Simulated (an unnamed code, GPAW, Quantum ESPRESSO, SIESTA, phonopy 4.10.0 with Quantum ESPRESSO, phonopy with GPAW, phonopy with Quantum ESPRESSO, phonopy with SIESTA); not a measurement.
**Tl3Pd (Pm-3m): frozen phonons in the unit cell**

Is this structure of Tl3Pd (Pm-3m) stable at the zone centre, and do the programs agree?

Calculated with Quantum ESPRESSO 7.5; DFT PBE, plane waves, GBRV ultrasoft pseudopotentials (first level).

The structure was built from a prototype and need not be the compound's stable phase.

**1. The starting structure**

It takes space group Pm-3m (No. 221, cubic). Conventional cell: a = 4.608 Å, b = 4.608 Å, c = 4.608 Å, α = 90.00°, β = 90.00°, γ = 90.00°. Nearest to Pd lie 12 Tl at 3.26 Å. Nearest to Tl lie 4 Pd at 3.26 Å and 8 Tl at 3.26 Å. Farther neighbours are not listed.

Coordinates:

```cif
data_structure
_symmetry_space_group_name_H-M 'Pm-3m'
_symmetry_Int_Tables_number 221
_cell_length_a 4.6077
_cell_length_b 4.6077
_cell_length_c 4.6077
_cell_angle_alpha 90.000
_cell_angle_beta 90.000
_cell_angle_gamma 90.000
_cell_volume 97.82
loop_
_atom_site_label
_atom_site_type_symbol
_atom_site_symmetry_multiplicity
_atom_site_Wyckoff_symbol
_atom_site_fract_x
_atom_site_fract_y
_atom_site_fract_z
_atom_site_occupancy
Pd1 Pd 1 a 0.00000 0.00000 0.00000 1
Tl1 Tl 3 c 0.00000 0.50000 0.50000 1
```

**2. A probe with smearing**

A cheap run with smearing and empty bands tells whether the crystal has a gap, which sets the smearing width and the k meshes later on.

This step: DFT PBE, scalar-relativistic, plane waves, PAW; PAW set soft_1 (unnamed code).

Input file input.yaml:

```yaml
crystal:
  lattice:
    - [4.60767465, 0.0, 0.0]
    - [0.0, 4.60767465, 0.0]
    - [0.0, 0.0, 4.60767465]
  atoms:
    - { symbol: Pd, position: [0.0, 0.0, 0.0] }
    - { symbol: Tl, position: [0.0, 0.5, 0.5] }
    - { symbol: Tl, position: [0.5, 0.0, 0.5] }
    - { symbol: Tl, position: [0.5, 0.5, 0.0] }
kpoints:
  mp_grid: { grid: [4, 4, 4] }
hamiltonian:
  xc: pbe
  pseudopotentials: { kind: paw, paw: { folder: soft_1 } }
scf:
  occupations: { method: gaussian, width: 0.1 }
output:
  forces: true
  stress: true
  eigenvalues: true
```

Command:

```sh
> dft run input.yaml --threads 4 --pin off --max-ram 9216MiB --backend cpu --events-out ev --progress --plain --runs-dir out
```

Numbers of over 12 decimals in the logs are rounded to 6 here.

Output:

```text
Engine: dft, aarch64-unknown-linux-gnu
Pseudopotentials: kind: paw
Pseudopotential: Pd, paw, valence charge 18, recommended cutoff 420 eV (normal), soft_1/Pd.paw
Pseudopotential: Tl, paw, valence charge 13, recommended cutoff 420 eV (normal), soft_1/Tl.paw
Functional definition: PBE
  parameter kappa = 0.804
  parameter beta = 0.066725
  exchange = pbe_x(kappa = kappa, mu = beta*pi^2/3)
  correlation = pbe_c(beta = beta)
Crystal: 4 atoms, lattice volume = 97.824 Å³
Basis set: ecut = 420 eV, 1935 PW (Γ), exchange–correlation on 64×64×64 points (8 copies of the dense FFT grid, shifted against one another)
Bands: 35, of which v1, the nominal top of the filled ones, is band 29 counted from 1 (28 counted from 0)
Symmetry: 48 space group operations
Space group: Pm-3m (ITA 221), of the structure as read, at distance tolerance 4.6e-5 Å
k-points: 10 of 64
[...]
Σ components = -41311.521063   (vs F -41311.521063, Δ=0.00e0)
--- Forces (eV/Å), atoms counted from 1 ---
  atom   1  Pd    -0.00000000     0.00000000     0.00000000
  atom   2  Tl     0.00000000     0.00000000     0.00000000
  atom   3  Tl     0.00000000    -0.00000000     0.00000000
  atom   4  Tl     0.00000000     0.00000000     0.00000000
  max |Σ_I F_I| component: 9.56e-29 eV/Å
--- Stress (GPa, compression-positive) ---
        1.647996       0.000000       0.000000
        0.000000       1.647996       0.000000
        0.000000       0.000000       1.647996
  P = ⅓ Tr σ = 1.6480 GPa (16.480 kbar)
--- Band table (eV; the first three rows and the last of 10) ---
  k-point 0: bands = [... 25 lower, 10.9839, 10.9839, 10.9839, 11.3720, 11.3720, 14.4684, 17.3541, 17.3541, ... 2 higher]
  k-point 1: bands = [... 25 lower, 10.5276, 10.8501, 12.0359, 12.0359, 12.9032, 16.3196, 16.3660, 16.3660, ... 2 higher]
  k-point 2: bands = [... 25 lower, 10.5188, 10.5508, 13.4573, 13.7234, 13.7234, 14.3231, 14.3231, 15.5822, ... 2 higher]
  k-point 9: bands = [... 25 lower, 10.0872, 10.6327, 10.6327, 11.1750, 11.1750, 11.1750, 13.1339, 21.8215, ... 2 higher]
[key lines of the parts left out:]
SCF converged after 11 iterations
Free energy (F): -41311.521063 eV
Fermi energy:    12.083865 eV
```

Run time: 0.95 s. Hardware: 4 threads of Arm Neoverse V1, shared host; peak memory 0.37 GiB; 2.9 s of CPU time.

Worked out from the results:

```
pressure          : 1.648 GPa
volume per atom   : 24.46 Å³
gap on the k-mesh : 0 eV
```

No gap opens on this mesh, so smearing is kept; the start stands at 1.6 GPa.

**3. The level's own cell, Quantum ESPRESSO PBE**

A level has its own equilibrium cell, which is sought here; levels that aren't relaxed below take the first one's cell. Plane waves with GBRV ultrasoft potentials: the basis doesn't move with the atoms and converges with the cutoff.

This step: DFT PBE, plane waves, GBRV ultrasoft pseudopotentials (Quantum ESPRESSO 7.5).

Input file relax.py:

```python
import os
import numpy as np
from ase.io import read, write
from ase.calculators.espresso import Espresso, EspressoProfile
from ase.constraints import FixSymmetry
from ase.optimize import BFGS
from ase.filters import FrechetCellFilter

def calculator(label):
    return Espresso(profile=EspressoProfile(command='mpirun -n 4 pw.x -nk 4', pseudo_dir=os.path.abspath('pseudo')), directory=label,
                    pseudopotentials={'Pd': 'Pd.upf', 'Tl': 'Tl.upf'}, kpts=(10, 10, 10),
                    input_data=dict(ecutwfc=54.0, ecutrho=324.0, occupations='smearing', smearing='fd', degauss=0.00735, conv_thr=1e-10,
                                    mixing_beta=0.7, electron_maxstep=200, tprnfor=True, tstress=True, disk_io='none'))

atoms = read('POSCAR')
atoms.set_constraint(FixSymmetry(atoms, symprec=1e-3))
atoms.calc = calculator('relax')
opt = BFGS(FrechetCellFilter(atoms), trajectory='relax.traj')
if not opt.run(fmax=0.002, steps=80):
    raise RuntimeError('relaxation not converged')
print('cell', atoms.cell.cellpar().round(4), 'volume per atom', round(atoms.get_volume() / len(atoms), 4))
```

Input file POSCAR:

```
Pd Tl
 1.0000000000000000
     4.6076746499999999    0.0000000000000000    0.0000000000000000
     0.0000000000000000    4.6076746499999999    0.0000000000000000
     0.0000000000000000    0.0000000000000000    4.6076746499999999
 Pd  Tl 
   1   3
Direct
  0.0000000000000000  0.0000000000000000  0.0000000000000000
  0.0000000000000000  0.5000000000000000  0.5000000000000000
  0.5000000000000000  0.0000000000000000  0.5000000000000000
  0.5000000000000000  0.5000000000000000  0.0000000000000000
```

Command:

```sh
> python relax.py
```

Output:

```text
[clock times left out]
Step          Energy          fmax
BFGS:    0    -8620.231526        0.227172
BFGS:    1    -8620.234112        0.208818
BFGS:    2    -8620.251447        0.012959
BFGS:    3    -8620.251840        0.000835
cell [ 4.657  4.657  4.657 90.    90.    90.   ] volume per atom 25.2502
```

Relaxation path:

| step | energy less that of the first step (eV) | volume (Å³) |
| --- | --- | --- |
| 1 | 0.0000 | 97.82 |
| 2 | -0.0026 | 98.06 |
| 3 | -0.0199 | 100.82 |
| 4 | -0.0203 | 101.00 |

| conventional cell, symmetrised | before | after | change |
| --- | --- | --- | --- |
| a (Å) | 4.608 | 4.657 | +1.1 % |
| b (Å) | 4.608 | 4.657 | +1.1 % |
| c (Å) | 4.608 | 4.657 | +1.1 % |
| volume (Å³/atom) | 24.46 | 25.25 | +3.2 % |

Final coordinates:

```cif
data_structure
_symmetry_space_group_name_H-M 'P 1'
_symmetry_Int_Tables_number 1
_cell_length_a 4.6570
_cell_length_b 4.6570
_cell_length_c 4.6570
_cell_angle_alpha 90.000
_cell_angle_beta 90.000
_cell_angle_gamma 90.000
_cell_volume 101.00
loop_
_atom_site_label
_atom_site_type_symbol
_atom_site_fract_x
_atom_site_fract_y
_atom_site_fract_z
_atom_site_occupancy
Pd1 Pd 0.00000 0.00000 0.00000 1
Tl2 Tl 0.00000 0.50000 0.50000 1
Tl3 Tl 0.50000 0.00000 0.50000 1
Tl4 Tl 0.50000 0.50000 0.00000 1
```

Worked out from the results:

```
volume per atom : 25.25 Å³
```

The cutoff is raised for this step, since the stress converges more slowly than the forces and a low one would shrink the cell.

**4. Displaced cells, Quantum ESPRESSO PBE (own cell)**

At the zone centre all cells move alike, so single atoms of the unit cell are moved, by 0.01 Å along the few directions that symmetry leaves unlike.

Input file forces.py:

```python
import os
import numpy as np
from ase.io import read, write
from ase.calculators.espresso import Espresso, EspressoProfile
from glob import glob

def calculator(label):
    return Espresso(profile=EspressoProfile(command='mpirun -n 4 pw.x -nk 4', pseudo_dir=os.path.abspath('pseudo')), directory=label,
                    pseudopotentials={'Pd': 'Pd.upf', 'Tl': 'Tl.upf'}, kpts=(10, 10, 10),
                    input_data=dict(ecutwfc=40.0, ecutrho=240.0, occupations='smearing', smearing='fd', degauss=0.00735, conv_thr=1e-10,
                                    mixing_beta=0.7, electron_maxstep=200, tprnfor=True, tstress=False, disk_io='none'))

forces = []
for name in sorted(glob('POSCAR-*')):
    atoms = read(name, format='vasp')
    atoms.calc = calculator(name.replace('POSCAR', 'disp'))
    forces.append(atoms.get_forces())
    print(name, 'energy', round(atoms.get_potential_energy(), 6), 'eV  largest force', round(float(abs(forces[-1]).max()), 5), 'eV/A', flush=True)
np.save('forces.npy', np.array(forces))
```

Input file POSCAR:

```
Pd Tl
 1.0000000000000000
     4.6570210999999997    0.0000000000000000    0.0000000000000000
     0.0000000000000000    4.6570210999999997    0.0000000000000000
     0.0000000000000000    0.0000000000000000    4.6570210999999997
 Pd  Tl 
   1   3
Direct
  0.0000000000000000  0.0000000000000000  0.0000000000000000
  0.0000000000000000  0.5000000000000000  0.5000000000000000
  0.5000000000000000  0.0000000000000000  0.5000000000000000
  0.5000000000000000  0.5000000000000000  0.0000000000000000
```

Input file displace.py:

```python
import phonopy
from phonopy.interface.calculator import read_crystal_structure, write_supercells_with_displacements

cell, info = read_crystal_structure('POSCAR', interface_mode='vasp')
ph = phonopy.Phonopy(cell, supercell_matrix=[1, 1, 1], primitive_matrix='P')
ph.generate_displacements(distance=0.01)
write_supercells_with_displacements('vasp', ph.supercell, ph.supercells_with_displacements)
ph.save('phonopy_disp.yaml')
print(len(ph.supercells_with_displacements), 'displaced supercells of', len(ph.supercell), 'atoms')
```

Command:

```sh
> python displace.py
> python forces.py
```

Output:

```text
POSCAR-001 energy -8620.141588 eV  largest force 0.00237 eV/A
POSCAR-002 energy -8620.141436 eV  largest force 0.02963 eV/A
```

Hardware: 4 MPI ranks.

The largest force components lie between 0.0024 and 0.030 eV/Å; forces this small want a tight SCF. The forces are taken at 40 Ry, well under the cutoff of the relaxation, so they carry a larger basis error.

**5. Force constants by phonopy, Quantum ESPRESSO PBE (own cell)**

Forces over shifts give the constants, symmetry fills in the rest, and the drift of the forces is removed so that the acoustic modes vanish at Γ.

Input file phonons.py:

```python
import numpy as np
import phonopy

ph = phonopy.load('phonopy_disp.yaml', produce_fc=False, is_nac=False)
f = np.load('forces.npy')
ph.forces = f - f.mean(axis=1, keepdims=True)
ph.produce_force_constants()
ph.symmetrize_force_constants()
ph.run_qpoints([[0, 0, 0]])
print('THz', np.round(ph.qpoints.frequencies[0], 3))
ph.set_irreps([0, 0, 0], degeneracy_tolerance=0.05)
ph.show_irreps()
```

Command:

```sh
> python phonons.py
```

Output:

```text
THz [-0.807 -0.807 -0.807 -0.     0.     0.     0.907  0.907  0.907  2.776
  2.776  2.776]

-------------------------------
  Irreducible representations
-------------------------------
q-point: [0. 0. 0.]
Point group: m-3m
Point group at q-point: m-3m

Original rotation matrices:

     1         2         3         4         5         6
 --------  --------  --------  --------  --------  --------
  1  0  0  -1  0  0   0 -1  0   0  1  0  -1  0  0   1  0  0
  0  1  0   0 -1  0   1  0  0  -1  0  0   0 -1  0   0  1  0
  0  0  1   0  0 -1   0  0  1   0  0 -1   0  0  1   0  0 -1

     7         8         9        10        11        12
 --------  --------  --------  --------  --------  --------
  0  1  0   0 -1  0   1  0  0  -1  0  0   0 -1  0   0  1  0
 -1  0  0   1  0  0   0 -1  0   0  1  0  -1  0  0   1  0  0
  0  0  1   0  0 -1   0  0 -1   0  0  1   0  0 -1   0  0  1

    13        14        15        16        17        18
 --------  --------  --------  --------  --------  --------
 -1  0  0   1  0  0   0  1  0   0 -1  0   0  0  1   0  0 -1
  0  1  0   0 -1  0   1  0  0  -1  0  0   1  0  0  -1  0  0
  0  0 -1   0  0  1   0  0 -1   0  0  1   0  1  0   0 -1  0

    19        20        21        22        23        24
 --------  --------  --------  --------  --------  --------
  0  0  1   0  0 -1   0  0  1   0  0 -1   0  0  1   0  0 -1
  0 -1  0   0  1  0  -1  0  0   1  0  0   0  1  0   0 -1  0
  1  0  0  -1  0  0   0 -1  0   0  1  0  -1  0  0   1  0  0

    25        26        27        28        29        30
 --------  --------  --------  --------  --------  --------
  0  0 -1   0  0  1   0  0 -1   0  0  1   0  0 -1   0  0  1
  1  0  0  -1  0  0   0 -1  0   0  1  0  -1  0  0   1  0  0
  0 -1  0   0  1  0  -1  0  0   1  0  0   0  1  0   0 -1  0

    31        32        33        34        35        36
 --------  --------  --------  --------  --------  --------
  0  0 -1   0  0  1   0  1  0   0 -1  0   1  0  0  -1  0  0
[...]
37        38        39        40        41        42
 --------  --------  --------  --------  --------  --------
[...]
43        44        45        46        47        48
 --------  --------  --------  --------  --------  --------
[...]
Transformation matrix:

 1.000  0.000  0.000
 0.000  1.000  0.000
 0.000  0.000  1.000

Rotation matrices after transformation matrix:

     E         i        C4        S4       C4^2       sgh
 --------  --------  --------  --------  --------  --------
[...]
C4        S4       C4^2       sgh       C2        sgd
 --------  --------  --------  --------  --------  --------
[...]
C4^2       sgh       C2        sgd       C3        S6
 --------  --------  --------  --------  --------  --------
[...]
C2        sgd       C3        S6        C4        S4
 --------  --------  --------  --------  --------  --------
[...]
C3        S6        C2        sgd       C3        S6
 --------  --------  --------  --------  --------  --------
[...]
C4        S4        C3        S6        C4        S4
 --------  --------  --------  --------  --------  --------
[...]
0  1  0   0 -1  0   0  0  1   0  0 -1   0  0  1   0  0 -1
  1  0  0  -1  0  0   1  0  0  -1  0  0   0 -1  0   0  1  0

    C3        S6        C2        sgd       C3        S6
 --------  --------  --------  --------  --------  --------
  0 -1  0   0  1  0  -1  0  0   1  0  0   0 -1  0   0  1  0
  0  0  1   0  0 -1   0  0  1   0  0 -1   0  0 -1   0  0  1
 -1  0  0   1  0  0   0  1  0   0 -1  0   1  0  0  -1  0  0

    C2        sgd       C3        S6        C4        S4
 --------  --------  --------  --------  --------  --------
 -1  0  0   1  0  0   0  1  0   0 -1  0   1  0  0  -1  0  0
  0  0 -1   0  0  1   0  0 -1   0  0  1   0  0 -1   0  0  1
  0 -1  0   0  1  0  -1  0  0   1  0  0   0  1  0   0 -1  0

Character table:

  1 (  -0.807): T1u
    ( 3,   0.0) ( 3, 180.0) ( 1,   0.0) ( 1, 180.0) ( 1, 180.0) ( 1,   0.0)
    ( 1,   0.0) ( 1, 180.0) ( 1, 180.0) ( 1,   0.0) ( 1, 180.0) ( 1,   0.0)
    ( 1, 180.0) ( 1,   0.0) ( 1, 180.0) ( 1,   0.0) ( 0,   0.0) ( 0,   0.0)
    ( 1, 180.0) ( 1,   0.0) ( 0,   0.0) ( 0,   0.0) ( 1,   0.0) ( 1, 180.0)
    ( 0,   0.0) ( 0,   0.0) ( 1, 180.0) ( 1,   0.0) ( 0,   0.0) ( 0,   0.0)
    ( 1,   0.0) ( 1, 180.0) ( 0,   0.0) ( 0,   0.0) ( 1,   0.0) ( 1, 180.0)
    ( 0,   0.0) ( 0,   0.0) ( 1, 180.0) ( 1,   0.0) ( 0,   0.0) ( 0,   0.0)
    ( 1, 180.0) ( 1,   0.0) ( 0,   0.0) ( 0,   0.0) ( 1,   0.0) ( 1, 180.0)

  4 (  -0.000): T1u
    ( 3,   0.0) ( 3, 180.0) ( 1,   0.0) ( 1, 180.0) ( 1, 180.0) ( 1,   0.0)
    ( 1,   0.0) ( 1, 180.0) ( 1, 180.0) ( 1,   0.0) ( 1, 180.0) ( 1,   0.0)
    ( 1, 180.0) ( 1,   0.0) ( 1, 180.0) ( 1,   0.0) ( 0,   0.0) ( 0,   0.0)
    ( 1, 180.0) ( 1,   0.0) ( 0,   0.0) ( 0,   0.0) ( 1,   0.0) ( 1, 180.0)
    ( 0,   0.0) ( 0,   0.0) ( 1, 180.0) ( 1,   0.0) ( 0,   0.0) ( 0,   0.0)
    ( 1,   0.0) ( 1, 180.0) ( 0,   0.0) ( 0,   0.0) ( 1,   0.0) ( 1, 180.0)
    ( 0,   0.0) ( 0,   0.0) ( 1, 180.0) ( 1,   0.0) ( 0,   0.0) ( 0,   0.0)
    ( 1, 180.0) ( 1,   0.0) ( 0,   0.0) ( 0,   0.0) ( 1,   0.0) ( 1, 180.0)

  7 (   0.907): T2u
[...]
10 (   2.776): T1u
    ( 3,   0.0) ( 3, 180.0) ( 1,   0.0) ( 1, 180.0) ( 1, 180.0) ( 1,   0.0)
    ( 1,   0.0) ( 1, 180.0) ( 1, 180.0) ( 1,   0.0) ( 1, 180.0) ( 1,   0.0)
    ( 1, 180.0) ( 1,   0.0) ( 1, 180.0) ( 1,   0.0) ( 0,   0.0) ( 0,   0.0)
    ( 1, 180.0) ( 1,   0.0) ( 0,   0.0) ( 0,   0.0) ( 1,   0.0) ( 1, 180.0)
    ( 0,   0.0) ( 0,   0.0) ( 1, 180.0) ( 1,   0.0) ( 0,   0.0) ( 0,   0.0)
    ( 1,   0.0) ( 1, 180.0) ( 0,   0.0) ( 0,   0.0) ( 1,   0.0) ( 1, 180.0)
    ( 0,   0.0) ( 0,   0.0) ( 1, 180.0) ( 1,   0.0) ( 0,   0.0) ( 0,   0.0)
    ( 1, 180.0) ( 1,   0.0) ( 0,   0.0) ( 0,   0.0) ( 1,   0.0) ( 1, 180.0)
```

Worked out from the results:

```
highest optical zone-centre mode (no LO-TO term) : 92.58 cm⁻¹
lowest optical zone-centre mode                  : -26.93 cm⁻¹
```

No LO-TO term; unit eigenvectors of the mass-weighted matrix. Modes at Γ, with each element's share of the kinetic energy (negative means imaginary):

| mode | frequency (cm⁻¹) | symmetry | Pd % | Tl % |
| --- | --- | --- | --- | --- |
| 1 | -26.9 | T1u | 85 | 15 |
| 2 | -26.9 | T1u | 85 | 15 |
| 3 | -26.9 | T1u | 85 | 15 |
| 4 | 0.0 | T1u | 15 | 85 |
| 5 | 0.0 | T1u | 15 | 85 |
| 6 | 0.0 | T1u | 15 | 85 |
| 7 | 30.3 | T2u | 0 | 100 |
| 8 | 30.3 | T2u | 0 | 100 |
| 9 | 30.3 | T2u | 0 | 100 |
| 10 | 92.6 | T1u | 0 | 100 |
| 11 | 92.6 | T1u | 0 | 100 |
| 12 | 92.6 | T1u | 0 | 100 |

Displacements in mode 1 (-26.9 cm⁻¹), the largest set to 1:
```
Pd1 -0.03  0.27  1.00
Tl2  0.01 -0.04 -0.16
Tl3  0.00 -0.05 -0.16
Tl4  0.00 -0.04 -0.19
```

Displacements in mode 7 (30.3 cm⁻¹), the largest set to 1:
```
Pd1  0.00  0.00  0.00
Tl2  0.00  1.00 -0.28
Tl3  0.37  0.00  0.28
Tl4 -0.37 -1.00  0.00
```

The lowest optical mode at Γ is imaginary, 27i cm⁻¹.

**6. The level's own cell, GPAW PBE**

A level has its own equilibrium cell, which is sought here; levels that aren't relaxed below take the first one's cell. Plane waves don't move with the atoms and converge with the cutoff; the PAW setups add fixed atomic parts.

This step: DFT PBE, scalar-relativistic, plane waves, GPAW PAW setups (GPAW 26.7.0).

Input file relax.py:

```python
import os
import numpy as np
from ase.io import read, write
from gpaw import GPAW, PW, FermiDirac
from ase.constraints import FixSymmetry
from ase.optimize import BFGS
from ase.filters import FrechetCellFilter

def calculator(label):
    return GPAW(mode=PW(650), xc='PBE', kpts={'size': (10, 10, 10), 'gamma': True}, occupations=FermiDirac(0.1),
                convergence={'forces': 1e-4, 'density': 1e-7}, maxiter=200, txt=label + '.txt')

atoms = read('POSCAR')
atoms.set_constraint(FixSymmetry(atoms, symprec=1e-3))
atoms.calc = calculator('relax')
opt = BFGS(FrechetCellFilter(atoms), trajectory='relax.traj')
if not opt.run(fmax=0.002, steps=80):
    raise RuntimeError('relaxation not converged')
print('cell', atoms.cell.cellpar().round(4), 'volume per atom', round(atoms.get_volume() / len(atoms), 4))
```

POSCAR is that of step 4.

Command:

```sh
> mpirun -n 4 gpaw python relax.py
```

Output:

```text
[clock times left out]
Step          Energy          fmax
BFGS:    0      -11.095434        0.007450
BFGS:    1      -11.095437        0.006925
BFGS:    2      -11.095449        0.000018
cell [ 4.6553  4.6553  4.6553 90.     90.     90.    ] volume per atom 25.2216
cell [ 4.6553  4.6553  4.6553 90.     90.     90.    ] volume per atom 25.2216
cell [ 4.6553  4.6553  4.6553 90.     90.     90.    ] volume per atom 25.2216
cell [ 4.6553  4.6553  4.6553 90.     90.     90.    ] volume per atom 25.2216
```

Little changed from the start: no atom moved by 0.005 Å and no cell edge by 0.1 %.

Numbers from this step:

```yaml
volume_per_atom: 25.22 Å³
```

Its volume is 0.1 % below that of the first level. The cutoff is raised for this step, since the stress converges more slowly than the forces and a low one would shrink the cell.

[end of part 1 of 2]

[Host names and launcher messages were left out of these logs when they were recorded.]

[Logs are printed without paths, hosts, clocks, repeated set-up lines and the standing remarks that a program may print on its own settings, such as how far it seeks lower states.]

[Hosts, paths, dates, database ids (printed as entryN), source tags and the programs' standing remarks are cut or masked in the printed files.]
